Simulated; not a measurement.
# The 3-layer 2H-WS2 (2H stacking) between two gates, part 2 of 2

How do the bands of the 3-layer 2H-WS2 (2H stacking) follow a displacement field between two gates?

Plane-wave DFT, PBE-D3(BJ), built-in PAW (set soft_1); PAW set soft_1 (the session's first sound run).

So far, gap along the path (eV): step 3 (gated layer, displacement field 0) 1.14; step 5 (displacement field 1.81 V/nm) 1.07; step 6 (displacement field 2.71 V/nm) 0.990; step 7 (displacement field 3.62 V/nm) 0.893; step 8 (displacement field -1.81 V/nm) 1.07.

### 9. The series together (continued)

The smaller of the gaps on the path and on the k-mesh, counted as 0 under 0.03 eV. Gap against displacement field D/eps0:

```csv
displacement field D/eps0 (V/nm),gap (eV)
-1.81,1.07
0.00,1.14
0.90,1.12
1.81,1.07
2.71,0.990
3.62,0.893
```

By hand: 3.62 V/nm over the 25.31 Å between the sheets would give 9.16 V in vacuum; the run has 3.59 V, as over 9.92 Å.

### 10. A changed input

This step: plane-wave DFT, PBE-D3(BJ), built-in PAW (set soft_1), but for the change named below.

A run with a changed input: it repeats the earlier run at 0.905 V/nm with magnetization to spin_polarized: true and hamiltonian.dispersion from d3bj to d4.

input.yaml reads:

```yaml
crystal:
  lattice:
    - [3.1560561452, 0.0, 0.0]
    - [-1.5780280726, 2.7332247975, 0.0]
    - [0.0, 0.0, 61.7130916755]
  atoms:
    - { symbol: S, position: [0.3333333333, 0.6666666667, 0.3759331994] }
    - { symbol: W, position: [0.0, 0.0, 0.4014835652] }
    - { symbol: S, position: [0.3333333333, 0.6666666667, 0.4270032616] }
    - { symbol: S, position: [0.0, 0.0, 0.4744901495] }
    - { symbol: W, position: [0.3333333333, 0.6666666667, 0.5] }
    - { symbol: S, position: [0.0, 0.0, 0.5255098505] }
    - { symbol: S, position: [0.3333333333, 0.6666666667, 0.5729967384] }
    - { symbol: W, position: [0.0, 0.0, 0.5985164348] }
    - { symbol: S, position: [0.3333333333, 0.6666666667, 0.6240668006] }
  periodic: [true, true, false]
  symmetry: { detect: true }
kpoints:
  mp_grid: { grid: [30, 30, 1] }
  band_path:
    path: [[0, 0, 0], [0.5, 0, 0], [0.33333333, 0.33333333, 0], [0, 0, 0]]
    npoints: 16
hamiltonian:
  xc: pbe
  dispersion: d4
  pseudopotentials: { kind: paw, paw: { folder: soft_1 } }
scf:
  occupations: { method: fermi_dirac, width: 0.02585 }
  convergence: { dr2_threshold: 1.0e-10 }
output:
  forces: true
  eigenvalues: true
  write_potential: true
  write_density: true
  volumetric_format: npy
external_charges:
  - { charge: 0, barrier: 10, axis: 3, height: 42.013, sigma: 0.25 }
  - { charge: -0.004313, axis: 3, height: 43.513, sigma: 0.5 }
  - { charge: 0, barrier: 10, axis: 3, height: 19.7, sigma: 0.25 }
  - { charge: 0.004313, axis: 3, height: 18.2, sigma: 0.5 }
magnetization:
  spin_polarized: true
```

On the command line:

```sh
> dft run input.yaml --threads 4 --pin off --max-ram 8192MiB --backend cpu --events-out ev --progress --plain --runs-dir out
```

Run time: 86 s. Hardware: 4 threads of Intel Xeon 6975P-C (Granite Rapids), shared host; peak memory 3.5 GiB; 5.6 min of CPU time.

This step gave:

```
gap on the k-mesh                                                                   : 1.118 eV
gap along the path                                                                  : 1.118 eV
gap, the smaller of path and mesh                                                   : 1.118 eV
potential beyond the upper barrier and gate, less the barrier, from the Fermi level : 5.018 eV
```

Deep bands are left out, so band numbers here count from the lowest band kept and differ from the log's. The electronic bands at the labelled points (eV, zero at the Fermi level of the run, which the smearing sets inside the gap; # counts the bands kept):

```csv
point,up #20,up #21,up #22,up #23,down #20,down #21,down #22,down #23
Γ,-0.91,-0.54,1.75,1.75,-0.91,-0.54,1.75,1.75
halfway,-2.00,-1.91,0.95,1.25,-2.00,-1.91,0.95,1.25
M,-2.08,-1.96,1.79,1.86,-2.08,-1.96,1.79,1.86
halfway,-1.55,-1.41,1.44,1.53,-1.55,-1.41,1.44,1.53
K,-1.12,-0.99,0.75,0.82,-1.12,-0.99,0.75,0.82
halfway,-1.99,-1.90,0.58,0.90,-1.99,-1.90,0.58,0.90
Γ,-0.91,-0.54,1.75,1.75,-0.91,-0.54,1.75,1.75
```

```csv
quantity,this run,earlier run,difference
gap along the path (eV),1.118,1.118,3.1e-5
gap on the k-mesh (eV),1.118,1.118,-1.0e-6
"potential beyond the upper barrier and gate, less the barrier, from the Fermi level (eV)",5.018,5.018,0
```

Nothing in the table moves by 0.01 in its unit. The run took 20 SCF cycles against 17.

No band crosses the Fermi level on this path.

### 11. Varying the input

This step: plane-wave DFT, PBE-D3(BJ), built-in PAW (set soft_1).

Another changed input: it repeats the earlier run at 0.905 V/nm with crystal.symmetry from detect: true to detect: false and scf.eigensolver.kind to davidson.

Edit input.yaml of step 10 so:

```diff
@@ -16,3 +16,3 @@
   periodic: [true, true, false]
-  symmetry: { detect: true }
+  symmetry: { detect: false }
 kpoints:
@@ -24,3 +24,3 @@
   xc: pbe
-  dispersion: d4
+  dispersion: d3bj
   pseudopotentials: { kind: paw, paw: { folder: soft_1 } }
@@ -29,2 +29,3 @@
   convergence: { dr2_threshold: 1.0e-10 }
+  eigensolver: { kind: davidson }
 output:
@@ -40,3 +41 @@
   - { charge: 0.004313, axis: 3, height: 18.2, sigma: 0.5 }
-magnetization:
-  spin_polarized: true
```

The job ended after 5.4 min (4 threads; peak memory 4.7 GiB; 22 min of CPU time).

This step gave:

| Quantity | Value |
| --- | --- |
| smallest direct gap along the path | 1.745 eV |

The electronic bands at the labelled points (eV, zero at the Fermi level of the run, which the smearing sets inside the gap):

```csv
point,band 36,band 37,band 38,band 39,band 40,band 41,band 42,band 43
Γ,-2.44,-1.51,-0.91,-0.54,1.75,1.75,1.81,1.81
halfway,-2.49,-2.10,-2.00,-1.91,0.95,1.25,1.35,1.47
M,-2.20,-2.18,-2.08,-1.96,1.79,1.86,1.96,2.14
halfway,-3.12,-1.68,-1.55,-1.41,1.44,1.53,1.63,2.23
K,-3.40,-1.23,-1.12,-0.99,0.75,0.82,0.92,1.67
halfway,-2.36,-2.07,-1.99,-1.90,0.58,0.90,1.24,1.60
Γ,-2.44,-1.51,-0.91,-0.54,1.75,1.75,1.81,1.81
```

```csv
quantity,this run,earlier run,difference
gap along the path (eV),1.118,1.118,0
smallest direct gap along the path (eV),1.745,1.745,2.0e-6
gap on the k-mesh (eV),1.118,1.118,1.6e-7
"potential beyond the upper barrier and gate, less the barrier, from the Fermi level (eV)",5.018,5.018,0
```

Nothing in the table moves by 0.01 in its unit. The run took 19 SCF cycles against 17.

On this path the gap is indirect, 1.12 eV, with the valence top at Γ and the conduction bottom between K and Γ. The least direct gap is 1.74 eV.

### 12. What came out

- gap with uncharged gates: 1.14 eV
- electrostatic distance between the gates: 9.92 Å
- geometric distance between the gates: 25.3 Å
- gap at 3.62 V/nm: 0.893 eV

**Reading.** The gap goes from 1.14 to 0.89 eV at 3.6 V/nm. The layers screen the field: the voltage is that of a vacuum gap 15.4 Å narrower than the real distance. The gates are charged sheets behind model barriers, not atoms. Gaps are the smaller of those on the path and on the mesh; band edges between these points would make them smaller still. Spin-orbit coupling is left out, which matters for the bands of elements this heavy.

[Logs are printed without paths, hosts, clocks, repeated set-up lines and the standing remarks that a program may print on its own settings, such as how far it seeks lower states.]

[Hosts, paths, dates, database ids (printed as entryN), source tags and the programs' standing remarks are cut or masked in the printed files.]

[Maps of the electrostatic potential energy from the program leave out the sawtooth potential of an applied field or a dipole correction, so their vacuum need not be flat; planar profiles and work functions include it.]
